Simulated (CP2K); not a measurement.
**NEXAFS of tert-butanol from linear-response TDDFT**

Aim: the absorption lines of gas-phase tert-butanol (O K edge), atom by atom, and how they depend on functional, basis and the core-level correction.

Calculated with CP2K 2026.2; linear-response TDDFT with core-valence separation, all-electron GAPW.

**1. The structure**

Bond lengths: C1–C2 1.528 Å, C2–C3 1.528 Å, C2–C4 1.527 Å, C2–O5 1.428 Å, C1–H6 1.095 Å, C1–H7 1.096 Å, C1–H8 1.096 Å, C3–H9 1.096 Å, C3–H10 1.095 Å, C3–H11 1.096 Å, C4–H12 1.095 Å, C4–H13 1.096 Å, C4–H14 1.096 Å, O5–H15 0.973 Å. Angles: C1–C2–C3 110.9°, C1–C2–C4 110.6°, C1–C2–O5 108.6°, C3–C2–C4 110.6°, C3–C2–O5 108.6°, C4–C2–O5 107.5°, C2–C1–H6 111.6°, C2–C1–H7 110.8°, C2–C1–H8 110.9°, H6–C1–H7 108.5°, H6–C1–H8 108.4°, H7–C1–H8 106.4°, C2–C3–H9 110.8°, C2–C3–H10 111.6°.

**2. Relaxing the start structure**

The start structure is a rough guess, built from the bonding pattern.

run.inp

```
&GLOBAL
  PROJECT mol
  RUN_TYPE GEO_OPT
  PRINT_LEVEL LOW
  PREFERRED_DIAG_LIBRARY SCALAPACK
&END GLOBAL
&MOTION
  &GEO_OPT
    OPTIMIZER BFGS
    MAX_ITER 60
    MAX_FORCE 6.0E-4
    MAX_DR 6.0E-3
    RMS_DR 3.0E-3
  &END GEO_OPT
&END MOTION
&FORCE_EVAL
  &DFT
    BASIS_SET_FILE_NAME BASIS_MOLOPT_UZH
    POTENTIAL_FILE_NAME POTENTIAL_UZH
    CHARGE 0
    &MGRID
      CUTOFF 320
      REL_CUTOFF 40
    &END MGRID
    &SCF
      EPS_SCF 1.0E-6
      MAX_SCF 60
    &END SCF
    &XC
      &XC_FUNCTIONAL PBE
      &END XC_FUNCTIONAL
    &END XC
  &END DFT
  &SUBSYS
    &CELL
      ABC 12 12 12
      PERIODIC XYZ
    &END CELL
    &TOPOLOGY
      &CENTER_COORDINATES
      &END CENTER_COORDINATES
    &END TOPOLOGY
    &COORD
      C    -0.178100   -1.372800   -0.409600
      C    -0.092500    0.014100    0.225900
      C    -0.600700    1.086900   -0.736300
      C     1.339300    0.317900    0.661600
      O    -0.910600    0.029000    1.396400
      H     0.447700   -1.445600   -1.305100
      H     0.137600   -2.146500    0.299500
      H    -1.210600   -1.612100   -0.688700
      H    -0.587500    2.074300   -0.261000
      H     0.005000    1.131300   -1.647300
      H    -1.641300    0.895100   -1.021700
      H     2.028300    0.323300   -0.189400
      H     1.691400   -0.422900    1.388600
      H     1.396800    1.292000    1.160900
      H    -1.824700   -0.163900    1.126000
    &END COORD
    &KIND C
      BASIS_SET TZV2P-MOLOPT-PBE-GTH-q4
      POTENTIAL GTH-PBE-q4
    &END KIND
    &KIND O
      BASIS_SET TZV2P-MOLOPT-PBE-GTH-q6
      POTENTIAL GTH-PBE-q6
    &END KIND
    &KIND H
      BASIS_SET TZV2P-MOLOPT-PBE-GTH-q1
      POTENTIAL GTH-PBE-q1
    &END KIND
  &END SUBSYS
&END FORCE_EVAL
```

Command:

```bash
> OMP_NUM_THREADS=2 cp2k.psmp -i run.inp -o run.out
```

Numbers of over 12 decimals in the logs are rounded to 6 here.

Log:

```text
 [... set-up and first SCF ...]
    13 DIIS/Diag.  0.20E-05    1.7     0.00000076       -44.7412284437 -1.46E-12
  *** SCF run converged in    13 steps ***
  Electronic density on regular grids:        -31.9999999984        0.0000000016
  Core density on regular grids:               31.9999999979       -0.0000000021
  Total charge density on r-space grids:       -0.0000000005
  Total charge density g-space grids:          -0.0000000005
  Overlap energy of the core charge distribution:               2.53458e-06
[...]
Total charge density on r-space grids:        0.0000000334
  Total charge density g-space grids:           0.0000000334
  Overlap energy of the core charge distribution:               2.32892e-06
  Self energy of the core charge distribution:               -108.931565
  Core Hamiltonian energy:                                     33.622214
  Hartree energy:                                              44.670482
  Exchange-correlation energy:                                -14.103904
  Total energy:                                               -44.742770
 ENERGY| Total FORCE_EVAL ( QS ) energy [hartree]            -44.742770
```

Elapsed: 3.5 min, on 2 threads of Intel Xeon Platinum 8488C (Sapphire Rapids), shared host; peak memory 1 GiB; 5.9 min of CPU time.

The optimisation converged. Bond lengths (Å): C1–C2 1.533, C2–C3 1.532, C2–C4 1.528, C2–O5 1.458, C–H 1.098 to 1.100, O–H 0.974.

**3. O K edge, PBEh(45%), aug-cc-pVDZ**

One atom of each bonding pattern is excited: O5 (bonded to C and H).

run.inp

```
&GLOBAL
  PROJECT mol
  RUN_TYPE ENERGY
  PRINT_LEVEL LOW
  PREFERRED_DIAG_LIBRARY SCALAPACK
&END GLOBAL
&FORCE_EVAL
  &DFT
    BASIS_SET_FILE_NAME EMSL_BASIS_SETS
    POTENTIAL_FILE_NAME POTENTIAL
    AUTO_BASIS RI_XAS MEDIUM
    CHARGE 0
    &MGRID
      CUTOFF 300
      REL_CUTOFF 50
      NGRIDS 5
    &END MGRID
    &QS
      METHOD GAPW
    &END QS
    &POISSON
      PERIODIC NONE
      PSOLVER WAVELET
    &END POISSON
    &SCF
      SCF_GUESS ATOMIC
      EPS_SCF 1.0E-07
      MAX_SCF 60
    &END SCF
    &XC
      &XC_FUNCTIONAL
        &HYB_GGA_XC_PBEH
          _BETA 0.45
        &END HYB_GGA_XC_PBEH
      &END XC_FUNCTIONAL
      &HF
        FRACTION 0.45
        &MEMORY
          MAX_MEMORY 6000
        &END MEMORY
      &END HF
    &END XC
    &XAS_TDP
      &DONOR_STATES
        DEFINE_EXCITED BY_INDEX
        ATOM_LIST 5
        STATE_TYPES 1s
        N_SEARCH 5
        LOCALIZE
      &END DONOR_STATES
      TAMM_DANCOFF T
      N_EXCITED 30
      GRID O 150 200
      &KERNEL
        RI_REGION 3
        &XC_FUNCTIONAL
          &HYB_GGA_XC_PBEH
            _BETA 0.45
          &END HYB_GGA_XC_PBEH
        &END XC_FUNCTIONAL
        &EXACT_EXCHANGE
          FRACTION 0.45
        &END EXACT_EXCHANGE
      &END KERNEL
    &END XAS_TDP
    &LOCALIZE
    &END LOCALIZE
  &END DFT
  &SUBSYS
    &CELL
      ABC 13 13 13
      PERIODIC NONE
    &END CELL
    &TOPOLOGY
      &CENTER_COORDINATES
      &END CENTER_COORDINATES
    &END TOPOLOGY
    &COORD
      C    -0.169015   -1.380706   -0.431951
      C    -0.098728    0.008136    0.214276
      C    -0.600225    1.093712   -0.743376
      C     1.320800    0.317448    0.686628
      O    -0.903908    0.020566    1.429343
      H     0.466620   -1.433810   -1.327460
      H     0.167140   -2.147269    0.278631
      H    -1.197970   -1.621312   -0.738562
      H    -0.563500    2.074560   -0.251303
      H     0.017081    1.136176   -1.652028
      H    -1.638121    0.898533   -1.052015
      H     2.016290    0.329105   -0.163247
      H     1.658391   -0.438661    1.407130
      H     1.350224    1.299861    1.175811
      H    -1.825080   -0.156339    1.168123
    &END COORD
    &KIND C
      BASIS_SET aug-cc-pVDZ
      POTENTIAL ALL
    &END KIND
    &KIND O
      BASIS_SET aug-cc-pVDZ
      POTENTIAL ALL
    &END KIND
    &KIND H
      BASIS_SET aug-cc-pVDZ
      POTENTIAL ALL
    &END KIND
  &END SUBSYS
&END FORCE_EVAL
```

Log:

```text
[banner, memory and clock lines left out]
 [... set-up lines ...]
 [... banner ...]
 TOTAL NUMBERS AND MAXIMUM NUMBERS
  Total number of            - Atomic kinds:                                   3
                             - Atoms:                                         15
                             - Shell sets:                                    90
                             - Shells:                                        95
                             - Primitive Cartesian functions:                155
                             - Cartesian basis functions:                    215
                             - Spherical basis functions:                    205
  Maximum angular momentum of the orbital basis functions:                     2
 SCF PARAMETERS         Density guess:                                    ATOMIC
                        max_scf:                                              60
                        max_scf_history:                                       0
                        max_diis:                                              4
                        eps_scf:                                        1.00E-07
                        eps_scf_history:                                0.00E+00
                        eps_diis:                                       1.00E-01
                        eps_eigval:                                     1.00E-05
                        level_shift [a.u.]:                             0.000000
                        Mixing method:                           DIRECT_P_MIXING
                        No outer SCF
 Extrapolation method: initial_guess
 Number of electrons:                                                         42
 Number of occupied orbitals:                                                 21
 Number of molecular orbitals:                                                21
 Number of orbital functions:                                                205
 Number of independent orbital functions:                                    205
 SCF WAVEFUNCTION OPTIMIZATION
  Step     Update method      Time    Convergence         Total energy    Change
     1 P_Mix/Diag. 0.40E+00   20.3     3.37350796      -234.6538985176 -2.35E+02
     2 P_Mix/Diag. 0.40E+00    5.1     1.84862562      -233.9616099998  6.92E-01
     3 P_Mix/Diag. 0.40E+00    4.9     1.02991190      -233.6780170260  2.84E-01
     4 P_Mix/Diag. 0.40E+00    4.8     0.56568826      -233.5598744140  1.18E-01
     5 P_Mix/Diag. 0.40E+00    4.4     0.29995811      -233.5083281256  5.15E-02
     6 P_Mix/Diag. 0.40E+00    4.5     0.15020279      -233.4845549163  2.38E-02
     7 P_Mix/Diag. 0.40E+00    4.7     0.06815261      -233.4729444316  1.16E-02
     8 DIIS/Diag.  0.14E-02    5.2     0.03950189      -233.4669663536  5.98E-03
     9 DIIS/Diag.  0.58E-04    4.9     0.00170060      -233.4594861352  7.48E-03
    10 DIIS/Diag.  0.28E-04    4.6     0.00009235      -233.4594861645 -2.93E-08
    11 DIIS/Diag.  0.32E-04    4.4     0.00004713      -233.4594861643  1.62E-10
    12 DIIS/Diag.  0.49E-05    4.3     0.00006642      -233.4594861653 -9.51E-10
    13 DIIS/Diag.  0.12E-05    4.3     0.00000221      -233.4594861654 -1.30E-10
    14 DIIS/Diag.  0.27E-06    4.3     0.00000060      -233.4594861654 -1.76E-12
    15 DIIS/Diag.  0.14E-06    4.3     0.00000008      -233.4594861654 -1.71E-13
  *** SCF run converged in    15 steps ***
  Electronic density on regular grids:        -32.6195307393        9.3804692607
  Core density on regular grids:               42.0000000000       -0.0000000000
  Hard and soft densities (Lebedev):         -218.5422947745     -209.1618250950
  Total Rho_soft + Rho1_hard - Rho1_soft      -42.0000004188
  Total charge density (r-space):              -0.0000004188
  Total Rho_soft + Rho0_soft (g-space):        -0.0000004989
  Overlap energy of the core charge distribution:               6.49452e-06
  Self energy of the core charge distribution:               -203.465846
  Core Hamiltonian energy:                                    -30.817399
  Hartree energy:                                              74.182998
  Exchange-correlation energy:                                 -8.557934
  Hartree-Fock Exchange energy:                               -14.627135
  GAPW| Exc from hard and soft atomic rho1:                   -10.601737
  GAPW| local Eh = 1 center integrals:                        -39.572440
  Total energy:                                              -233.459486
  !===========================================================================!
  !                              XAS TDP                                      !
  !    Starting TDDFPT driven X-rays absorption spectroscopy calculations     !
  !===========================================================================!
  # Create and initialize the XAS_TDP environment
 LOCALIZE| The spread relative to a set of orbitals is computed
 LOCALIZE| Orbitals to be localized: Those with index between          1 and        5
 LOCALIZE| Spread defined by the Berry phase operator
 LOCALIZE| Optimal unitary transformation generated by Jacobi algorithm
  XAS_TDP| Reference calculation: Restricted Closed-Shell Kohn-Sham
  XAS_TDP| Tamm-Dancoff Approximation (TDA): On
  XAS_TDP| Transition Dipole Representation: VELOCITY
  XAS_TDP| EPS_PGF_XAS: 1.0E-05 (= EPS_PGF_ORB)
  XAS_TDP| EPS_FILTER: 1.0E-10
  XAS_TDP| Radial Grid(s) Info: Kind,  na,  nr
                                   O, 150, 200
  XAS_TDP| RI Region's Radius:  3.00 Ang
  XAS_TDP| XC Kernel Functional(s) used for the kernel:
 [... set-up lines ...]
  XAS_TDP| Exact Exchange Kernel: Yes
  EXACT_EXCHANGE| Scale: 0.450
  EXACT_EXCHANGE| Potential : Coulomb
  EXACT_EXCHANGE| EPS_SCREENING: 1.0E-08
  XAS_TDP| Overlap matrix occupation:  1.00
  # Localizing core orbitals for better identification
    Spread Functional     sum_in -w_i ln(|z_in|^2)    sum_in w_i(1-|z_in|^2)
                          sum_in w_i(1-|z_in|^2)/n
    Initial Spread (Berry) :                 0.4840068722        0.4834549152
                                             0.0966909830
    Localization by iterative Jacobi rotation
    Localization  for spin   1 converged in      2 iterations
    Spread Functional     sum_in -w_i ln(|z_in|^2)    sum_in w_i(1-|z_in|^2)
                          sum_in w_i(1-|z_in|^2)/n
    Total Spread (Berry) :                   0.4471315330        0.4466783039
                                             0.0893356608
  # Diagonalize localized MOs wrt the KS matrix in the subspace of each excited
    atom for better donor state identification.
  # Assign the relevant subset of the    5  lowest energy MOs to excited atoms
                    Associated    Associated        Distance to   MO spread (Ang^2)
  Spin  MO index    atom index     atom kind    MO center (Ang)   -w_i ln(|z_ij|^2)
     1         1             5             O          1.123E-04           1.498E-02
  # Integrating the xc kernel on the atomic grids ...
      Excited atom, natoms in RI_REGION:
                 5                   12
  # Computing the RI 3-center Coulomb integrals ...
  # Computing the RI 3-center Exchange integrals for batch    1(/   1) of 1 atoms of kind: O
  # Start of calculations for donor state of type 1s for atom   5 of kind O
    The following localized MO(s) have been associated with the donor state(s)
    based on the overlap with the components of a minimal STO basis:
                                             Spin   MO index     overlap(sum)
                                                1          1          0.99586
    The next best overlap for spin 1 is 0.00000 for MO with index    1
    Mulliken population analysis retricted to the associated MO(s) yields:
                                                  Spin  MO index     charge
                                                     1         1      0.996
    Calculations done:
    First singlet XAS excitation energy (eV):                530.066457
  !===========================================================================!
  !     End of TDDFPT driven X-rays absorption spectroscopy calculations      !
  !===========================================================================!
 ENERGY| Total FORCE_EVAL ( QS ) energy [hartree]           -233.459486
```

Wall time 95 s (2 threads); peak memory 2.2 GiB; 2.7 min of CPU time.

205 basis functions. The leading line of an atom is its first one with 35 % of the strongest within 2.5 eV of its lowest line over the strength cut. The first lines with a strength over 0.0015, states within 0.01 eV together:

```
                  atom  energy (eV)  states  strength, one atom
O5 (bonded to C and H)       530.07       1              0.0178
                             531.75       1              0.0262
                             531.83       1              0.0042
                             532.08       1              0.0025
                             532.64       1              0.0038
                             532.95       1              0.0046
                             533.17       1              0.0037
```

On this uncorrected scale the thresholds (GW2X ionisation energy less its shift, from the run below) lie at O5 532.8 eV; lines above them are discretised continuum.

Broadened with Gaussians of full width 0.5 eV, alike atoms added (oscillator strength per eV; rows of zeros left out):

```
E (eV)    sum
529.50  0.001
529.75  0.011
530.00  0.032
530.25  0.023
530.50  0.004
531.25  0.003
531.50  0.027
531.75  0.058
532.00  0.035
532.25  0.010
532.50  0.008
532.75  0.014
533.00  0.021
533.25  0.023
533.50  0.015
533.75  0.013
534.00  0.015
534.25  0.013
534.50  0.007
534.75  0.007
535.00  0.008
535.25  0.006
535.50  0.007
535.75  0.006
536.00  0.005
536.25  0.010
536.50  0.010
```

**4. GW2X correction, O K edge**

Changed: GW2X switched on. The orbitals of the earlier run with this functional and basis are copied in, so most of the SCF is skipped.

run.inp, as its differences from that of step 3:

```diff
@@ -25,3 +25,3 @@
     &SCF
-      SCF_GUESS ATOMIC
+      SCF_GUESS RESTART
       EPS_SCF 1.0E-07
@@ -64,2 +64,4 @@
       &END KERNEL
+      &GW2X
+      &END GW2X
     &END XAS_TDP
```

Log:

```text
 [... SCF ...]
 Total energy:                                              -233.459486
 [...]
  # Start of calculations for donor state of type 1s for atom   5 of kind O
    The following localized MO(s) have been associated with the donor state(s)
    based on the overlap with the components of a minimal STO basis:
                                             Spin   MO index     overlap(sum)
                                                1          1          0.99586
    The next best overlap for spin 1 is 0.00000 for MO with index    1
    Mulliken population analysis retricted to the associated MO(s) yields:
                                                  Spin  MO index     charge
                                                     1         1      0.996
    - GW2X correction for donor MO with spin  1 and MO index    1:
                             iteration                convergence (eV)
                                     1                       17.094932
                                     2                        4.118751
                                     3                        0.088965
                                     4                        0.000035
      Final GW2X shift for this donor MO (eV):   5.206349
    Calculations done:
    First singlet XAS excitation energy (eV):                535.272802
    Ionization potentials for XPS (GW2X):                    538.050208
  !===========================================================================!
  !     End of TDDFPT driven X-rays absorption spectroscopy calculations      !
  !===========================================================================!
 ENERGY| Total FORCE_EVAL ( QS ) energy [hartree]           -232.177424
```

Run time: 35 s. Hardware: 2 threads; peak memory 2.2 GiB; 60 s of CPU time.

The closing ENERGY line (-232.177 Ha) differs from the SCF total energy (-233.459 Ha); it is printed after the GW2X step and isn't used here.

Against PBEh(45%) in aug-cc-pVDZ, the leading line moves by +5.20 eV, to 535.27 eV.

```
atom  GW2X shift (eV)  core ionisation energy (eV)  leading line (eV)  term value (eV)
  O5             5.21                       538.05             535.27             2.78
```

**5. Another functional, O K edge**

Changed: functional from PBEh(45%) to BHandHLYP.

run.inp, as its differences from that of step 3:

```diff
@@ -31,8 +31,7 @@
       &XC_FUNCTIONAL
-        &HYB_GGA_XC_PBEH
-          _BETA 0.45
-        &END HYB_GGA_XC_PBEH
+        &HYB_GGA_XC_BHANDHLYP
+        &END HYB_GGA_XC_BHANDHLYP
       &END XC_FUNCTIONAL
       &HF
-        FRACTION 0.45
+        FRACTION 0.5
         &MEMORY
@@ -56,8 +55,7 @@
         &XC_FUNCTIONAL
-          &HYB_GGA_XC_PBEH
-            _BETA 0.45
-          &END HYB_GGA_XC_PBEH
+          &HYB_GGA_XC_BHANDHLYP
+          &END HYB_GGA_XC_BHANDHLYP
         &END XC_FUNCTIONAL
         &EXACT_EXCHANGE
-          FRACTION 0.45
+          FRACTION 0.5
         &END EXACT_EXCHANGE
```

Log:

```text
 [... SCF ...]
 Total energy:                                              -233.558128
 [...]
  # Start of calculations for donor state of type 1s for atom   5 of kind O
    The following localized MO(s) have been associated with the donor state(s)
    based on the overlap with the components of a minimal STO basis:
                                             Spin   MO index     overlap(sum)
                                                1          1          0.99589
    The next best overlap for spin 1 is 0.00000 for MO with index    1
    Mulliken population analysis retricted to the associated MO(s) yields:
                                                  Spin  MO index     charge
                                                     1         1      0.996
    Calculations done:
    First singlet XAS excitation energy (eV):                532.793172
  !===========================================================================!
  !     End of TDDFPT driven X-rays absorption spectroscopy calculations      !
  !===========================================================================!
 ENERGY| Total FORCE_EVAL ( QS ) energy [hartree]           -233.558128
```

Wall time 1.8 min (2 threads); peak memory 2.1 GiB.

Against PBEh(45%) in aug-cc-pVDZ, the leading line moves by +2.72 eV, to 532.79 eV.

[end of part 1 of 2]

[Banner, clock and machine lines of the logs are left out without a mark of their own.]

[Logs are printed without paths, hosts, clocks, repeated set-up lines and the standing remarks that a program may print on its own settings, such as how far it seeks lower states.]

[Hosts, paths, dates, database ids (printed as entryN), source tags and the programs' standing remarks are cut or masked in the printed files.]
